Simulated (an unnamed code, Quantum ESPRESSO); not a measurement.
# Work function of Al(111), 5 layers, part 2 of 5

Wanted: work functions and the surface dipole of Al(111), 5 layers at several levels, with their cost.

Quantum ESPRESSO 7.5; plane-wave DFT, PBE, GBRV ultrasoft pseudopotentials; cross-check by the unnamed code with PAW datasets.

So far. Step 2 (Relaxation with pw.x):  On the free atoms the largest force ends at 0.011 eV/Å.

## 3. Self-consistent run

One self-consistent run gives the Fermi level and the density from which pp.x builds the potential.

File scf.in:

```
&control
  prefix = 'scf'
  outdir = './out'
  pseudo_dir = './pseudo'
  calculation = 'scf'
  tprnfor = .true.
/
&system
  ibrav = 0
  nat = 5
  ntyp = 1
  ecutwfc = 40
  ecutrho = 200
  occupations = 'smearing'
  smearing = 'mv'
  degauss = 0.02
/
&electrons
  conv_thr = 1e-07
  mixing_beta = 0.4
  electron_maxstep = 120
  mixing_mode = 'local-TF'
/
ATOMIC_SPECIES
  Al  26.9815  al_pbe_v1.uspp.F.UPF
CELL_PARAMETERS angstrom
  2.86378246380552 0.00000000000000 0.00000000000000
  1.43189123190276 2.48010836456797 0.00000000000000
  0.00000000000000 0.00000000000000 25.35307436087194
ATOMIC_POSITIONS crystal
  Al  0.666666666700 0.666666666700 0.315236380500
  Al  0.000000000000 0.000000000000 0.408161527500
  Al  0.333333333300 0.333333333300 0.500000000000
  Al  0.666666666700 0.666666666700 0.591838472500
  Al  0.000000000000 0.000000000000 0.684763619500
K_POINTS automatic
  12 12 1 0 0 0
```

Launch:

```sh
> OMP_NUM_THREADS=1 mpirun -n 2 pw.x -nk 2 -in scf.in > scf.out
```

Output:

```text
[banner, memory and clock lines left out]
Program PWSCF v.7.5 starts
[citation notice left out]

[...]
Message from routine setup:
[...]
bravais-lattice index     =            0
     lattice parameter (alat)  =       5.4118  a.u.
     unit-cell volume          =    1215.1724 (a.u.)^3
     number of atoms/cell      =            5
     number of atomic types    =            1
     number of electrons       =        15.00
     number of Kohn-Sham states=           12
     kinetic-energy cutoff     =      40.0000  Ry
     charge density cutoff     =     200.0000  Ry
     scf convergence threshold =      1.0E-07
     mixing beta               =       0.4000
     number of iterations used =            8  local-TF  mixing
     Exchange-correlation= SLA  PW   PBE  PBE
                           (   1   4   3   4   0   0   0)

[...]
PseudoPot. # 1 for Al read from file:
     ./pseudo/al_pbe_v1.uspp.F.UPF
     Pseudo is Ultrasoft + core correction, Zval =  3.0
     Generated by new atomic code, or converted to UPF format
     Using radial grid of  893 points,  3 beta functions with:
                l(1) =   0
                l(2) =   1
                l(3) =   2
     Q(r) pseudized with  8 coefficients,  rinner =    0.900   0.900   0.900
                                                       0.900   0.900

     atomic species   valence    mass     pseudopotential
     Al                3.00    26.98150     Al( 1.00)

     12 Sym. Ops., with inversion, found ( 6 have fractional translation)

[...]
number of k points=    19  Marzari-Vanderbilt smearing, width (Ry)=  0.0200
[...]
Dense  grid:    57983 G-vectors     FFT dimensions: (  27,  27, 216)

     Smooth grid:    41341 G-vectors     FFT dimensions: (  24,  24, 200)

     Initial potential from superposition of free atoms

     starting charge      14.9877, renormalised to      15.0000

     negative rho (up, down):  1.599E-04 0.000E+00
     Starting wfcs are   20 randomized atomic wfcs

     Self-consistent Calculation

     iteration #  1     ecut=    40.00 Ry     beta= 0.40
     Davidson diagonalization with overlap
     ethr =  1.00E-02,  avg # of iterations =  3.9

     negative rho (up, down):  2.858E-06 0.000E+00

     total energy              =     -33.50661014 Ry
     estimated scf accuracy    <       0.36105585 Ry

     iteration #  2     ecut=    40.00 Ry     beta= 0.40
[...]
negative rho (up, down):  4.900E-04 0.000E+00

[...]
total energy              =     -33.46848978 Ry
     estimated scf accuracy    <       0.22486638 Ry

     iteration #  3     ecut=    40.00 Ry     beta= 0.40
[...]
total energy              =     -33.48661625 Ry
     estimated scf accuracy    <       0.01689066 Ry

     iteration #  4     ecut=    40.00 Ry     beta= 0.40
[...]
negative rho (up, down):  3.551E-06 0.000E+00

[...]
total energy              =     -33.48672390 Ry
     estimated scf accuracy    <       0.02209652 Ry

     iteration #  5     ecut=    40.00 Ry     beta= 0.40
[...]
total energy              =     -33.48745299 Ry
     estimated scf accuracy    <       0.00695487 Ry

     iteration #  6     ecut=    40.00 Ry     beta= 0.40
[...]
negative rho (up, down):  1.332E-08 0.000E+00

[...]
total energy              =     -33.48612547 Ry
     estimated scf accuracy    <       0.00606979 Ry

[...]
iteration # 11     ecut=    40.00 Ry     beta= 0.40
[...]
negative rho (up, down):  1.936E-04 0.000E+00

[...]
total energy              =     -33.48620143 Ry
     estimated scf accuracy    <       0.00000108 Ry

     iteration # 12     ecut=    40.00 Ry     beta= 0.40
[...]
negative rho (up, down):  1.885E-04 0.000E+00

[...]
total energy              =     -33.48620184 Ry
     estimated scf accuracy    <       0.00000066 Ry

     iteration # 13     ecut=    40.00 Ry     beta= 0.40
[...]
negative rho (up, down):  1.837E-04 0.000E+00

[...]
total energy              =     -33.48620192 Ry
     estimated scf accuracy    <       0.00000012 Ry

     iteration # 14     ecut=    40.00 Ry     beta= 0.40
[...]
negative rho (up, down):  1.859E-04 0.000E+00

[...]
End of self-consistent calculation

          k = 0.0000 0.0000 0.0000 (  5293 PWs)   bands (ev):

    -9.4326  -8.7167  -7.6120  -6.1106  -4.1779  -2.1426   0.2947   2.6513
     4.4855   5.4580   5.6358   7.1612

          k = 0.0000 0.0962 0.0000 (  5287 PWs)   bands (ev):

    -9.2656  -8.5503  -7.4464  -5.9462  -4.0143  -1.9847   0.4510   2.8049
     4.6434   5.6205   5.7992   7.3120

[...]
the Fermi energy is     1.4623 ev

!    total energy              =     -33.48620193 Ry
     estimated scf accuracy    <       0.00000001 Ry
     smearing contrib. (-TS)   =      -0.00034507 Ry
     internal energy E=F+TS    =     -33.48585686 Ry

     The total energy is F=E-TS. E is the sum of the following terms:
     one-electron contribution =    -245.52319349 Ry
     hartree contribution      =     126.69376643 Ry
     xc contribution           =     -21.28263637 Ry
     ewald contribution        =     106.62620658 Ry

     convergence has been achieved in  14 iterations

     negative rho (up, down):  1.859E-04 0.000E+00

     Forces acting on atoms (cartesian axes, Ry/au):

     atom    1 type  1   force =     0.00000000    0.00000000   -0.00040888
     atom    2 type  1   force =     0.00000000    0.00000000    0.00022212
     atom    3 type  1   force =     0.00000000    0.00000000    0.00000000
     atom    4 type  1   force =     0.00000000   -0.00000000   -0.00022212
     atom    5 type  1   force =     0.00000000    0.00000000    0.00040888

     Total force =     0.000658     Total SCF correction =     0.000186
     SCF correction compared to forces is large: reduce conv_thr to get better values

[...]
```

The run needed 14 iterations to bring the estimated error under 1e-07 Ry; the largest force on any atom, held or free, is 0.01 eV/Å.

## 4. Potential by pp.x

The vacuum level is read from the electrostatic potential (plot_num = 11), averaged over planes.

File pot.in:

```
&inputpp
  prefix = 'scf'
  outdir = './out'
  filplot = 'pot.dat'
  plot_num = 11
/
```

Launch:

```sh
> OMP_NUM_THREADS=1 mpirun -n 2 pp.x -in pot.in > pot.out
```

Output:

```text
[banner, memory and clock lines left out]
Program POST-PROC v.7.5 starts

          URL

     ./out/scf.save/

     IMPORTANT: XC functional enforced from input :
     Exchange-correlation= PBE
                           (   1   4   3   4   0   0   0)
     Any further DFT definition will be discarded
     Please, verify this is what you really want

     negative rho (up, down):  1.859E-04 0.000E+00

     Calling punch_plot, plot_num =  11
     Writing data to file  pot.dat
     Message from routine chdens:
     namelist plot not found or invalid, exiting
```

This step gave:

| Quantity | Value |
| --- | --- |
| work function of the upper face | 4.103 eV |
| slope of the potential above | 2.94e-4 eV/Å |
| upper vacuum line continued to the top atoms, over the Fermi level | 4.102 eV |
| work function of the lower face | 4.103 eV |
| slope of the potential below | -2.13e-4 eV/Å |
| lower vacuum line continued to the bottom atoms, over the Fermi level | 4.102 eV |

The potential energy, planar mean oscillates, so the rows of the table below give means over windows of 2.35 Å about each position, cut where the curve ends. Its maxima inside the range that stand out by 2 % of the span (Å: eV): 9.2: -0.387, 11.5: -0.515, 13.9: -0.515, 16.2: -0.387. Its minima: 8.0: -14.2, 10.3: -14.2, 12.7: -14.3, 15.0: -14.2, 17.4: -14.2.

Electrostatic potential energy of an electron; zero at the Fermi level. The potential energy, planar mean by z; means over each step:

```tsv
z (Å)	potential energy, planar mean (eV)
1.18	4.10
3.53	4.10
5.88	3.25
8.23	-6.64
10.58	-6.73
12.93	-6.75
15.28	-6.71
17.63	-6.21
19.98	3.85
22.33	4.10
24.68	4.10
```

Electrostatic potential energy in the ca plane at fractional y = 0.000, with atoms of Al within 0.2 Å of it. With pseudopotentials it is smooth inside the atoms' cores, unlike the true potential.

Values in eV, 5 rows by 16 columns, each cell a mean:
```
  3   0   0 -22 -32  -2  -1   1   0   0 -21 -33  -1   4   4   4
  2  -7  -3  -5  -7  -2  -8  -1  -7  -3  -4  -7   2   4   4   4
  1 -10  -5  -1  -1  -2 -12  -3 -10  -5  -1  -1   3   4   4   4
  2  -4  -2 -10 -15  -2  -5   0  -4  -2  -9 -16   1   4   4   4
  3   1   0 -27 -38  -2   0   2   1   0 -26 -39  -2   4   4   4
```
Columns run along c (16.0 Å, from fractional 0.25 to 0.88 of the cell; values clipped at the 3rd and 97th percentile), rows up along a (2.9 Å). Atoms in or near the plane, at fractional coordinates: Al at (0.41, 0.00), Al at (0.68, 0.00).

The vacuum is flat to 0.3 meV/Å, so its level is well defined. Inside the slab the curve depends on the local part of the pseudopotentials; only the vacuum level has a meaning of its own.

## 5. Planar and running averages

A running mean over one period damps the atomic wiggles and leaves the mean of this pseudopotential's potential.

File avg.in:

```
1
pot.dat
1.0
434
3
4.4186872413
```

Launch:

```sh
> OMP_NUM_THREADS=1 average.x < avg.in > avg.out
```

Output:

```text
[banner, memory and clock lines left out]
Program AVERAGE v.7.5 starts

          URL

     Reading header from file  pot.dat
     Reading data from file  pot.dat
     Output written to file avg.dat

[...]
```

This step gave:

| Property | Result |
| --- | --- |
| average.x's running mean inside the slab, on the run's own zero | -5.331 eV |
| mean potential by an exact Fourier window inside the slab, on the run's own zero | -5.332 eV |

The potential energy (planar mean) oscillates, so the rows of the table below give means over windows of 2.34 Å about each position, cut where the curve ends. Its maxima inside the range that stand out by 2 % of the span (Å: eV): 9.2: -0.382, 11.6: -0.564, 13.8: -0.514, 16.2: -0.382. Its minima: 8.0: -14.2, 10.3: -14.2, 12.7: -14.3, 15.0: -14.2, 17.3: -14.2.

Electrostatic potential energy of an electron; zero at the Fermi level; window 2.3383 Å. The potential energy by z; means over each step:

```tsv
z (Å)	planar mean (eV)	running mean (eV)
1.17	4.10	4.10
3.51	4.10	4.10
5.85	3.31	2.30
8.19	-6.66	-6.13
10.53	-6.75	-6.76
12.87	-6.77	-6.80
15.21	-6.73	-6.72
17.55	-6.36	-5.30
19.89	3.79	3.25
22.23	4.10	4.10
24.57	4.10	4.10
```

Where the running mean is not flat inside, average.x's window, rounded to the grid, doesn't match the spacings there.

## 6. Density by pp.x

The density shows how far the electrons spill into the vacuum.

File rho.in:

```
&inputpp
  prefix = 'scf'
  outdir = './out'
  filplot = 'rho.dat'
  plot_num = 0
/
```

Launch:

```sh
> OMP_NUM_THREADS=1 mpirun -n 2 pp.x -in rho.in > rho.out
```

Output:

```text
[banner, memory and clock lines left out]
Program POST-PROC v.7.5 starts

          URL

     ./out/scf.save/

     IMPORTANT: XC functional enforced from input :
     Exchange-correlation= PBE
                           (   1   4   3   4   0   0   0)
     Any further DFT definition will be discarded
     Please, verify this is what you really want

     negative rho (up, down):  1.859E-04 0.000E+00

     Calling punch_plot, plot_num =   0
     Writing data to file  rho.dat
     Message from routine chdens:
     namelist plot not found or invalid, exiting
```

Numbers from this step:

```
electrons by integration : 15.00 e
```

Mean over planes. Valence density, planar mean against z:

```tsv
z (Å)	valence density, planar mean (e/Å³)
3.0	7.3e-6
3.5	2.5e-5
4.0	8.7e-5
4.5	3.1e-4
5.0	0.00107
5.5	0.00372
6.0	0.0129
6.5	0.0414
7.0	0.105
7.5	0.165
8.0	0.199
8.5	0.176
9.0	0.174
9.5	0.180
10.0	0.174
10.5	0.185
11.0	0.183
11.5	0.178
12.0	0.183
12.5	0.184
13.0	0.174
13.5	0.183
14.0	0.180
14.5	0.179
15.0	0.195
15.5	0.178
16.0	0.176
16.5	0.176
17.0	0.172
17.5	0.191
18.0	0.155
18.5	0.0830
19.0	0.0297
19.5	0.00897
20.0	0.00258
20.5	7.4e-4
21.0	2.1e-4
21.5	6.2e-5
22.0	1.8e-5
```

Valence density in the ca plane at fractional y = 0.000, with atoms of Al within 0.2 Å of it. It is the smooth field of the valence electrons, not physical close to the nuclei.

Values in units of 1e-1 e/Å³, 5 rows by 16 columns, each cell a mean:
```
0.6 1.7 1.9 1.6 1.7 2.0 1.9 1.4 1.7 1.9 1.6 1.6 0.8 0.1 0.0 0.0
0.7 2.0 1.9 1.9 2.0 1.9 2.1 1.8 2.0 1.9 1.9 1.9 0.6 0.1 0.0 0.0
0.8 2.0 1.8 1.8 1.9 1.8 2.0 2.0 2.1 1.9 1.8 1.8 0.6 0.1 0.0 0.0
0.7 1.9 1.9 1.9 1.8 1.9 2.0 1.7 2.0 1.9 1.9 1.7 0.7 0.1 0.0 0.0
0.6 1.7 1.8 1.8 2.9 2.0 1.8 1.3 1.7 1.9 1.6 2.9 0.8 0.1 0.0 0.0
```
Columns run along c (16.0 Å, from fractional 0.25 to 0.88 of the cell), rows up along a (2.9 Å). Atoms in or near the plane, at fractional coordinates: Al at (0.41, 0.00), Al at (0.68, 0.00).

The density integrates to 15.000 electrons, as the 15 of the input ask.

## 7. Projected density of states

Projections on atomic orbitals tell which layers and orbitals hold the states near the zero of energy.

File pdos.in:

```
&projwfc
  prefix = 'scf'
  outdir = './out'
  filpdos = 'pdos'
  Emin = -6.538
  Emax = 5.462
  DeltaE = 0.1
  ngauss = 0
  degauss = 0.01
/
```

Launch:

```sh
> OMP_NUM_THREADS=1 mpirun -n 2 projwfc.x -in pdos.in > pdos.out
```

Output:

```text
[banner, memory and clock lines left out]
Program PROJWFC v.7.5 starts

          URL

     ./out/scf.save/

     IMPORTANT: XC functional enforced from input :
     Exchange-correlation= PBE
                           (   1   4   3   4   0   0   0)
     Any further DFT definition will be discarded
     Please, verify this is what you really want

     negative rho (up, down):  1.859E-04 0.000E+00

     Gaussian broadening (read from input): ngauss,degauss=   0    0.010000

     Calling projwave ....

  Problem Sizes
  natomwfc =           20
  nbnd     =           12
  nkstot   =           19
  npwx     =         2646
  nkb      =           45

     Atomic states used for projection
     (read from pseudopotential files):

     state #   1: atom   1 (Al ), wfc  1 (l=0 m= 1)
     state #   2: atom   1 (Al ), wfc  2 (l=1 m= 1)
     state #   3: atom   1 (Al ), wfc  2 (l=1 m= 2)
     state #   4: atom   1 (Al ), wfc  2 (l=1 m= 3)
     state #   5: atom   2 (Al ), wfc  1 (l=0 m= 1)
     state #   6: atom   2 (Al ), wfc  2 (l=1 m= 1)
     state #   7: atom   2 (Al ), wfc  2 (l=1 m= 2)
     state #   8: atom   2 (Al ), wfc  2 (l=1 m= 3)
     state #   9: atom   3 (Al ), wfc  1 (l=0 m= 1)
     state #  10: atom   3 (Al ), wfc  2 (l=1 m= 1)
     state #  11: atom   3 (Al ), wfc  2 (l=1 m= 2)
     state #  12: atom   3 (Al ), wfc  2 (l=1 m= 3)
     state #  13: atom   4 (Al ), wfc  1 (l=0 m= 1)
     state #  14: atom   4 (Al ), wfc  2 (l=1 m= 1)
     state #  15: atom   4 (Al ), wfc  2 (l=1 m= 2)
     state #  16: atom   4 (Al ), wfc  2 (l=1 m= 3)
     state #  17: atom   5 (Al ), wfc  1 (l=0 m= 1)
     state #  18: atom   5 (Al ), wfc  2 (l=1 m= 1)
     state #  19: atom   5 (Al ), wfc  2 (l=1 m= 2)
     state #  20: atom   5 (Al ), wfc  2 (l=1 m= 3)

[... projections of each state ...]
Lowdin Charges:

     Atom #   1: total charge =   2.9439, s =  1.0286,
     Atom #   1: total charge =   2.9439, p =  1.9153, pz=  0.5730, px=  0.6712, py=  0.6712,
     Atom #   2: total charge =   2.9564, s =  0.9423,
     Atom #   2: total charge =   2.9564, p =  2.0141, pz=  0.6753, px=  0.6694, py=  0.6694,
     Atom #   3: total charge =   2.9603, s =  0.9455,
     Atom #   3: total charge =   2.9603, p =  2.0149, pz=  0.6832, px=  0.6658, py=  0.6658,
     Atom #   4: total charge =   2.9564, s =  0.9423,
     Atom #   4: total charge =   2.9564, p =  2.0141, pz=  0.6753, px=  0.6694, py=  0.6694,
     Atom #   5: total charge =   2.9439, s =  1.0286,
     Atom #   5: total charge =   2.9439, p =  1.9153, pz=  0.5730, px=  0.6712, py=  0.6712,
     Spilling Parameter:   0.0159
```

Read from the output:

- spilling of the projection: 0.0159

Projected DOS an atom over height of the atomic layer and energy from the Fermi level. Columns are the atomic layers from the bottom up.

Values in states/eV, 22 rows by 5 columns, each cell a mean:
```
0.544 0.457 0.593 0.457 0.544
0.433 0.343 0.307 0.343 0.433
0.466 0.413 0.342 0.413 0.466
0.483 0.381 0.377 0.381 0.483
0.449 0.383 0.364 0.383 0.449
0.537 0.464 0.475 0.464 0.537
0.331 0.246 0.300 0.246 0.331
0.449 0.381 0.379 0.381 0.449
0.296 0.271 0.202 0.271 0.296
0.424 0.404 0.420 0.404 0.424
0.512 0.471 0.584 0.471 0.512
0.302 0.233 0.198 0.233 0.302
0.283 0.321 0.274 0.321 0.283
0.432 0.387 0.355 0.387 0.432
0.257 0.271 0.384 0.271 0.257
0.247 0.233 0.175 0.233 0.247
0.379 0.365 0.327 0.365 0.379
0.204 0.218 0.254 0.218 0.204
0.198 0.247 0.266 0.247 0.198
0.318 0.294 0.257 0.294 0.318
0.155 0.214 0.239 0.214 0.155
0.188 0.235 0.240 0.235 0.188
```
Columns: height of the atomic layer (Å) from 7.99 to 17.4; rows upwards: energy from the Fermi level (eV) from -8.00 to 1.50.

The atomic orbitals miss 1.6 % of the occupied states; for empty states the projections can miss much more.

(Continued in part 3 of 5.)

[Logs are printed without paths, hosts, clocks, repeated set-up lines and the standing remarks that a program may print on its own settings, such as how far it seeks lower states.]

[Hosts, paths, dates, database ids (printed as entryN), source tags and the programs' standing remarks are cut or masked in the printed files.]

[Maps of the electrostatic potential energy from the unnamed code leave out the sawtooth potential of an applied field or a dipole correction, so their vacuum need not be flat; planar profiles and work functions include it.]
